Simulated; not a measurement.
# Simulated STM of 1T-SiTe2, 2 layers, AA

What would an STM show on 1T-SiTe2, 2 layers, AA at several biases?

Program: an electronic-structure code. Level of theory: plane-wave DFT, PBE-D4, built-in PAW, in the first sound run; inputs show where later runs differ. Results are calculated unless marked as measured.

Most raw output is cut from this account.

## 1. Starting point

The cell holds 6 atoms: 4 Te and 2 Si. Cell: a = 3.423 Å, b = 3.423 Å, c = 48.441 Å, α = 90.0°, β = 90.0°, γ = 120.0°. Vacuum lies along c.

## 2. Relaxation

The starting cell is a guess, so the in-plane lattice and the atoms are relaxed first, with the slab cut off from its images along the normal.

The input, input.yaml:

```yaml
crystal:
  lattice:
    - [3.422597, 0.0, 0.0]
    - [-1.7112985, 2.9640559489, 0.0]
    - [0.0, 0.0, 48.4412904214]
  atoms:
    - { symbol: Te, position: [0.6666666667, 0.3333333333, 0.4097743852] }
    - { symbol: Si, position: [0.0, 0.0, 0.4378562673] }
    - { symbol: Te, position: [0.3333333333, 0.6666666667, 0.4659381493] }
    - { symbol: Te, position: [0.6666666667, 0.3333333333, 0.5340618507] }
    - { symbol: Si, position: [0.0, 0.0, 0.5621437327] }
    - { symbol: Te, position: [0.3333333333, 0.6666666667, 0.5902256148] }
  periodic: [true, true, false]
kpoints:
  mp_grid: { grid: [9, 9, 1] }
hamiltonian:
  xc: pbe
  dispersion: d4
scf:
  occupations: { method: fermi_dirac, width: 0.05 }
  convergence: { dr2_threshold: 1.0e-09 }
relax:
  f_tol: 0.015
  max_steps: 90
  cell: {}
output:
  write_potential: true
  write_density: true
  volumetric_format: npy
```

The run is started by

```console
> dft run input.yaml --threads 2 --pin off --max-ram 3072MiB --backend cpu --events-out ev --progress --plain --runs-dir out
```

Wall time 4.5 min (2 threads of Arm Neoverse N1, shared host); peak memory 0.93 GiB.

Relaxation path:

```tsv
step	energy less that of the first step (eV)	largest force component (eV/Å)	volume (Å³)
1	0.0000	6.1597	491.43
2	-3.5989	2.0252	507.12
3	-4.8536	0.8361	552.81
4	-5.0886	0.1938	582.73
5	-5.1161	0.1780	581.38
6	-5.1258	0.0262	588.30
7	-5.1261	0.0117	587.05
8*	-5.1336	0.0117	587.05
9	-5.1336	0.0015	587.70
10*	-5.1337	0.0015	587.70
```

Relaxation steps marked * repeat the geometry before them on a plane-wave basis chosen anew for their cell, so energy and pressure can jump there.

The run keeps the 12 symmetry operations that it works with, so distortions that break them were not tested.

```tsv
cell as run	before	after	change
a (Å)	3.423	3.743	+9.4 %
b (Å)	3.423	3.743	+9.4 %
```

The atoms that moved most (Å, along periodic axes as changes of fractional coordinates times the final cell, across vacuum about the mean position):

```tsv
atom	dx	dy	dz	length
Te6	0.000	0.000	0.544	0.544
Te1	0.000	0.000	-0.544	0.544
Si2	0.000	0.000	-0.277	0.277
Si5	0.000	0.000	0.277	0.277
Te4	0.000	0.000	0.009	0.009
Te3	0.000	0.000	-0.009	0.009
```

Final coordinates:

```cif
data_structure
_symmetry_space_group_name_H-M 'P 1'
_symmetry_Int_Tables_number 1
_cell_length_a 3.7429
_cell_length_b 3.7429
_cell_length_c 48.4413
_cell_angle_alpha 90.000
_cell_angle_beta 90.000
_cell_angle_gamma 120.000
_cell_volume 587.70
loop_
_atom_site_label
_atom_site_type_symbol
_atom_site_fract_x
_atom_site_fract_y
_atom_site_fract_z
_atom_site_occupancy
Te1 Te 0.66667 0.33333 0.39855 1
Si2 Si 0.00000 0.00000 0.43213 1
Te3 Te 0.33333 0.66667 0.46576 1
Te4 Te 0.66667 0.33333 0.53424 1
Si5 Si 0.00000 0.00000 0.56787 1
Te6 Te 0.33333 0.66667 0.60145 1
```

Numbers from this step:

```
energy at zero smearing : -29193.5816 eV
```

The lattice constant a goes from 3.423 to 3.743 Å.

## 3. Images and spectra

This step: plane-wave DFT, PBE-D4, built-in PAW; Tersoff-Hamann images.

In the Tersoff-Hamann model the current follows the density of the states between the Fermi level and the bias, at the tip's place. That density is a faint tail, so the mesh is dense, empty bands are added and converged tightly, and narrow windows give the spectrum.

The cell differs from the one that the last finished run ended in (c 48.441 → 26.828 Å).

The input, input.yaml:

```yaml
crystal:
  lattice:
    - [3.7428698859, 0.0, 0.0]
    - [-1.871434943, 3.2414204043, 0.0]
    - [0.0, 0.0, 26.8283181784]
  atoms:
    - { symbol: Te, position: [0.6666666667, 0.3333333333, 0.3168294018] }
    - { symbol: Si, position: [0.0, 0.0, 0.3774534436] }
    - { symbol: Te, position: [0.3333333333, 0.6666666667, 0.4381756888] }
    - { symbol: Te, position: [0.6666666667, 0.3333333333, 0.5618243112] }
    - { symbol: Si, position: [0.0, 0.0, 0.6225465564] }
    - { symbol: Te, position: [0.3333333333, 0.6666666667, 0.6831705982] }
kpoints:
  mp_grid: { grid: [24, 24, 1] }
hamiltonian:
  xc: pbe
  dispersion: d4
scf:
  occupations: { method: fermi_dirac, width: 0.05 }
  convergence: { dr2_threshold: 1.0e-09 }
  n_extra_bands: 13
efield:
  axis: 3
  dipole_correction: true
  ramp_position: 0.97
  ramp_width: 0.06
output:
  band_densities:
    - { e_range: [-0.8, 0] }
    - { e_range: [-2.0, 0] }
    - { e_range: [-3.0, 0] }
    - { e_range: [0, 0.8] }
    - { e_range: [0, 2.0] }
    - { e_range: [0, 3.0] }
    - { e_range: [-3.0, -2.8] }
    - { e_range: [-2.8, -2.6] }
    - { e_range: [-2.6, -2.4] }
    - { e_range: [-2.4, -2.2] }
    - { e_range: [-2.2, -2.0] }
    - { e_range: [-2.0, -1.8] }
    - { e_range: [-1.8, -1.6] }
    - { e_range: [-1.6, -1.4] }
    - { e_range: [-1.4, -1.2] }
    - { e_range: [-1.2, -1.0] }
    - { e_range: [-1.0, -0.8] }
    - { e_range: [-0.8, -0.6] }
    - { e_range: [-0.6, -0.4] }
    - { e_range: [-0.4, -0.2] }
    - { e_range: [-0.2, 0.0] }
    - { e_range: [0.0, 0.2] }
    - { e_range: [0.2, 0.4] }
    - { e_range: [0.4, 0.6] }
    - { e_range: [0.6, 0.8] }
    - { e_range: [0.8, 1.0] }
    - { e_range: [1.0, 1.2] }
    - { e_range: [1.2, 1.4] }
    - { e_range: [1.4, 1.6] }
    - { e_range: [1.6, 1.8] }
    - { e_range: [1.8, 2.0] }
    - { e_range: [2.0, 2.2] }
    - { e_range: [2.2, 2.4] }
    - { e_range: [2.4, 2.6] }
    - { e_range: [2.6, 2.8] }
    - { e_range: [2.8, 3.0] }
  band_residual_tolerance: 0.0001
  dos: { projected: true, e_range: [-5, 4] }
  write_potential: true
  write_density: true
  volumetric_format: npy
```

Run time: 2.6 min. Hardware: 2 threads; peak memory 1.2 GiB; 4 min of CPU time.

Numbers from this step:

| Item | Value |
| --- | --- |
| energy at zero smearing | -29193.5542 eV |
| work function, upper face | 4.724 eV |
| dipole along the normal | 5.07e-8 e·Å |
| decay constant at -0.8 V | 1.265 Å⁻¹ |
| decay constant at -2 V | 1.335 Å⁻¹ |
| decay constant at -3 V | 1.347 Å⁻¹ |
| decay constant at +0.8 V | 1.332 Å⁻¹ |
| decay constant at +2 V | 1.012 Å⁻¹ |
| decay constant at +3 V | 0.9052 Å⁻¹ |

Tip height over the top atom over a1 and a2. Constant current at the density 5.123e-05 e/Å^3, sample bias +2 V.

Ten even steps from '0' (3.40 Å) to '9' (3.61 Å):
```
000122345566666665543221000
001223455667777665543221000
012234566777877766543221000
122345677888888776543221101
223456778899988776543221111
234567788999988776543221112
345677899999998776543221122
455678899999988765543221223
456788999999988765433222233
566789999999987665432222234
567789999999877654332222334
567889999998876544322222344
567788898887765543222222345
567788888877655432211122345
566777777766554322111122345
566677776665443221111122344
555666665554432211111122344
455555555443322111111122334
444444444333221111111122333
333333333322221111111222233
222222222222221111112222222
222222222222222222222222222
111111111222222222222221111
000011112223333333332221111
000001122333444444333221100
000011223344455544433221100
000012234455555555443221000
```
Columns: a1 from 0 to 0.963; rows upwards: a2 from 0 to 0.963.

Tip height over the top atom over a1 and a2. Constant current at the density 1.980e-05 e/Å^3, sample bias -0.8 V.

Ten even steps from '0' (3.33 Å) to '9' (3.63 Å):
```
001123455667777766554321100
011234556777777776554321100
112345667788888776654321100
123456678888888876654321111
234566788999998876654322112
345667889999998876654322222
455678899999998876554332233
556788999999998876554333334
567789999999998776544333344
667889999999988766544333445
677889999999887765544334455
677889999998877665444344456
677889999988776655443344556
677888888887766554443444556
677788888777665544433444556
667777777766655444333444556
666666666665554443333444555
555666655555444433333444455
555555555444444333333444444
444444444444433333333344444
333333333333334444443333333
222222233333444444444333332
111112223334444444444333222
111111223344455555444332211
000011233445555555544332110
000012234455666665544322100
000112345566666666554321100
```
Columns: a1 from 0 to 0.963; rows upwards: a2 from 0 to 0.963.

Tip height over the top atom over a1 and a2. Constant current at the density 1.018e-04 e/Å^3, sample bias -2 V.

Ten even steps from '_' (3.34 Å) to '@' (3.67 Å):
```
......::::--====++++**************++++====--::::......
....::::--====++****############****++====--::::......
..::::--==++++**######%%%%%%######**++++==--::::......
::::--==++++**####%%%%%%%%%%%%####**++++==--::::......
::--==++++**##%%%%%%@@@@@@%%%%%%##**++++==--::::....::
--====++**##%%%%@@@@@@@@@@@@%%%%##**++====--::::..::::
--==++**##%%%%@@@@@@@@@@@@@@%%%%##**++==----::::::::--
==++**####%%@@@@@@@@@@@@@@@@%%####**++==--::::::::::--
==++**##%%%%@@@@@@@@@@@@@@%%%%##**++==----::::::::----
++**####%%@@@@@@@@@@@@@@@@%%####**++==--::::..::::--==
++**##%%%%@@@@@@@@@@@@@@%%%%##**++==--::::....::::--==
++**##%%%%@@@@@@@@@@@@%%%%##**++==--::::......::::--==
++**##%%%%%%@@@@@@%%%%%%##**++==----::........::----==
++**####%%%%%%%%%%%%####**++==----::....__....::----==
++**######%%%%%%######**++==----::..________..::----==
++****############****++==----::..__________..::----==
++++**************++++==----::..____________..::----==
==++++++++++++++++====--::::..______________..::::--==
======++++++======----::::....____________....::::----
--============------::::....______________....::::----
----------------::::::........________........::::::--
::::::::::::::::::::..........................::::::::
::::::::::::::::::::::::::::::::::::::::::::::::::::::
..............::::::::::::----------::::::::::::......
............::::::------------------------::::::......
..........::::------==================------::::......
........::::----====++++++++++++++++====----::::......
```
Columns: a1 from 0 to 0.963; rows upwards: a2 from 0 to 0.963.

Tip height over the top atom over a1 and a2. Constant current at the density 1.285e-04 e/Å^3, sample bias -3 V.

Ten even steps from '0' (3.37 Å) to '9' (3.66 Å):
```
000122344556666655443221000
001233455667777665543321000
112334566777777766543321100
123345677888888776543321101
223456778899988776543221111
234567789999998776543221112
345677899999998776543211112
345678999999998765433211123
456788999999988765432211223
456789999999987654332111233
567789999999877654321111234
567789999998776543211111234
567788999887765432211112234
567788888877654322100012234
566777777766543221000012234
556677776655432210000012234
455666665544322100000012234
445555554433221000000012233
344444443332110000000011233
333333333221110000000111223
223332222211110000001111222
222222211111111111111111112
111111111111122222211111111
100111111222222222222211111
000001112233333333332211100
000011223334444444333221100
000112233445555554433221100
```
Columns: a1 from 0 to 0.963; rows upwards: a2 from 0 to 0.963.

Density over a1 and a2. Constant height 3.5 Å over the top atom, sample bias +0.8 V.

Ten even steps from '_' (1.05 × 1e-5 e/Å³) to '@' (1.80 × 1e-5 e/Å³):
```
______..::::--==++****##########****++==--::::..______
____....::--==++****####%%%%####****++==--::....______
__....::--==++**####%%%%%%%%%%####**++==--::....______
..::::--==++**####%%%%%%%%%%%%####**++==--::::........
::::--==++**####%%%%@@@@@@%%%%####**++==--::::........
----==++**####%%@@@@@@@@@@@@%%####**++==----::::::::::
--==++**####%%@@@@@@@@@@@@@@%%####**++==----::::::::--
==++**####%%@@@@@@@@@@@@@@@@%%####**++====----------==
++****##%%%%@@@@@@@@@@@@@@%%%%##****++======----======
****##%%%%@@@@@@@@@@@@@@@@%%%%##****++++==========++++
**####%%%%@@@@@@@@@@@@@@%%%%####****++++========++++**
####%%%%%%@@@@@@@@@@@@%%%%%%####****++++++++++++++****
####%%%%%%%%@@@@@@%%%%%%%%####******++++++++++++******
######%%%%%%%%%%%%%%%%######******++++++++++++++******
##########################********++++++++++++********
******############**************++++++++++++++********
****************************++++++++++++++++++++******
++++++++++++++++++++++++++++++++++++++++++++++++++++++
====================++++++++++++++++++++++++++++++++==
----------------========++++++++++++++++++++++========
--::::::::::------======++++++++++++++++++++======----
::::....::::::::----====++++++++++++++++++====----::::
............::::----====++++++****++++++====----::::..
________....::::--====++++**********++++====--::::....
________....::::--==++++************++++==--::::....__
________....::--====++**************++====--::....____
________..::----==++****########****++==----::..______
```
Columns: a1 from 0 to 0.963; rows upwards: a2 from 0 to 0.963.

Table of local density of states 4 A over the top atom by energy, zero at the Fermi level; values in e/(Å³ eV):

```tsv
energy (eV)	mean over the cell	over Te (atom 6)	over Si (atom 5)
-2.90	3.3e-6	5.2e-6	2.0e-6
-2.70	5.2e-6	6.5e-6	4.4e-6
-2.30	1.3e-5	1.7e-5	1.1e-5
-2.10	5.4e-6	7.3e-6	4.1e-6
-1.70	1.8e-5	2.8e-5	1.4e-5
-1.50	1.4e-5	1.7e-5	1.2e-5
-1.30	1.6e-5	2.4e-5	1.4e-5
-0.90	2.3e-5	3.4e-5	2.0e-5
-0.70	9.4e-6	1.3e-5	7.9e-6
-0.50	8.7e-6	1.1e-5	7.3e-6
-0.10	5.3e-6	7.1e-6	1.9e-6
0.10	2.4e-6	2.7e-6	1.7e-6
0.50	5.9e-6	7.0e-6	4.1e-6
0.70	5.7e-6	6.8e-6	4.4e-6
0.90	5.4e-6	4.5e-6	7.0e-6
1.30	4.6e-6	6.2e-6	3.3e-6
1.50	1.7e-5	2.1e-5	1.4e-5
1.70	4.8e-6	8.0e-6	2.9e-6
2.10	7.0e-5	7.9e-5	6.6e-5
2.30	0	0	0
2.70	2.1e-5	5.6e-6	2.9e-5
2.90	1.5e-4	1.1e-4	1.6e-4
```

States from 0 to 2 eV. The planar mean of the window's density by height over the top atom:

```tsv
height over the top atom (Å)	planar mean of the window's density (e/Å³)
1.50	0.00551
1.75	0.00301
2.00	0.00163
2.25	8.8e-4
2.50	4.8e-4
2.75	2.7e-4
3.00	1.5e-4
3.25	8.7e-5
3.50	5.1e-5
3.75	3.0e-5
4.00	1.8e-5
4.25	1.1e-5
4.50	6.8e-6
4.75	4.2e-6
5.00	2.6e-6
5.25	1.6e-6
5.50	1.0e-6
5.75	6.5e-7
6.00	4.1e-7
6.25	2.6e-7
6.50	1.7e-7
6.75	1.1e-7
```

Projected DOS per atom over height of the atomic layer and energy from the Fermi level. Layers: Te Si Te Te Si Te from below.

Ten even steps from '_' (0.01 states/eV) to '@' (1.49 states/eV), each cell a mean:
```
::**::::**::
--@@----@@--
..++....++..
____________
____________
............
............
::::::::::::
::::::::::::
--..----..--
==__====__==
++..++++..++
##..%%%%..##
**::****::**
**::++++::**
==::----::==
==--====--==
==--====--==
====++++====
------------
::::::::::::
::::::::::::
```
Columns: height of the atomic layer (Å) from 8.5 to 18.3 (not evenly spaced); rows upwards: energy from the Fermi level (eV) from -4.97 to 3.92.

Band density in the ca plane at fractional y = 0.000, with atoms of Si within 0.2 Å of it.

Ten steps, logarithmic in the rise over the least value, from '0' (0.00 × 1e-2 Å⁻³) to '9' (4.61 × 1e-2 Å⁻³), each cell a mean:
```
00000000000000112344567767765444222344567767
00000000000000123466778888877765433566778888
00000000000000134678888777888886544678888777
00000000000001235789998656789997645789998766
00000000000001235789998646799998655789998655
00000000000001235789998656799997645789998655
00000000000001235689998767889987545689988766
00000000000000124567888878888776434577888888
00000000000000123455667878876654323455667878
00000000000000112233457756764343212334457756
```
Columns run along c (16.0 Å, from fractional 0.05 to 0.65 of the cell), rows up along a (3.7 Å). Atoms in or near the plane, at fractional coordinates: Si at (0.38, 0.00), Si at (0.62, 0.00).

Band density in the ca plane at fractional y = 0.000, with atoms of Si within 0.2 Å of it.

Ten steps, logarithmic in the rise over the least value, from '0' (0.00 Å⁻³) to '9' (0.11 Å⁻³), each cell a mean:
```
00000000000001234455678777876555434455678877
00000000000001234667788888887766545567788888
00000000000001245788888888888887656788888888
00000000000001356899998767899998766899998767
00000000000012356899998766899998767899998766
00000000000002356899998767899998766899998767
00000000000001346789998877899988656789998877
00000000000001245677888888888876555678888888
00000000000001234566678878887665444556678878
00000000000001223455567766775544433445567766
```
Columns run along c (16.0 Å, from fractional 0.05 to 0.65 of the cell), rows up along a (3.7 Å). Atoms in or near the plane, at fractional coordinates: Si at (0.38, 0.00), Si at (0.62, 0.00).

Band density in the ca plane at fractional y = 0.000, with atoms of Si within 0.2 Å of it.

Ten steps, logarithmic in the rise over the least value, from '0' (0.00 Å⁻³) to '9' (0.14 Å⁻³), each cell a mean:
```
00000000000001234456678878887655444455688878
00000000000001234667789989988776545667789989
00000000000001345788999988999887656788999888
00000000000001356899999877899998766899999877
00000000000012357899999767899998767899998767
00000000000002356899999877899998767899998777
00000000000001346789999888899988666789999888
00000000000001245678889999998876555678889999
00000000000001234566789988987665444566789988
00000000000001223455678767886554434455678867
```
Columns run along c (16.0 Å, from fractional 0.05 to 0.65 of the cell), rows up along a (3.7 Å). Atoms in or near the plane, at fractional coordinates: Si at (0.38, 0.00), Si at (0.62, 0.00).

By hand: a state at energy E under a flat barrier decays with κ = 0.512 √(barrier in eV) Å⁻¹. For the window at +0.8 V the mean barrier is 4.72 − (+0.40) = 4.32 eV, so κ = 1.07 Å⁻¹ for states at the zone centre; the fit gives 1.33 Å⁻¹. It is larger, as for states with momentum along the surface, which decay faster.

Over the biases and setpoints the corrugation runs from 0.066 to 0.33 Å.

[end of part 1 of 2]

[Logs are printed without paths, hosts, clocks, repeated set-up lines and the standing remarks that a program may print on its own settings, such as how far it seeks lower states.]

[Hosts, paths, dates, database ids (printed as entryN), source tags and the programs' standing remarks are cut or masked in the printed files.]
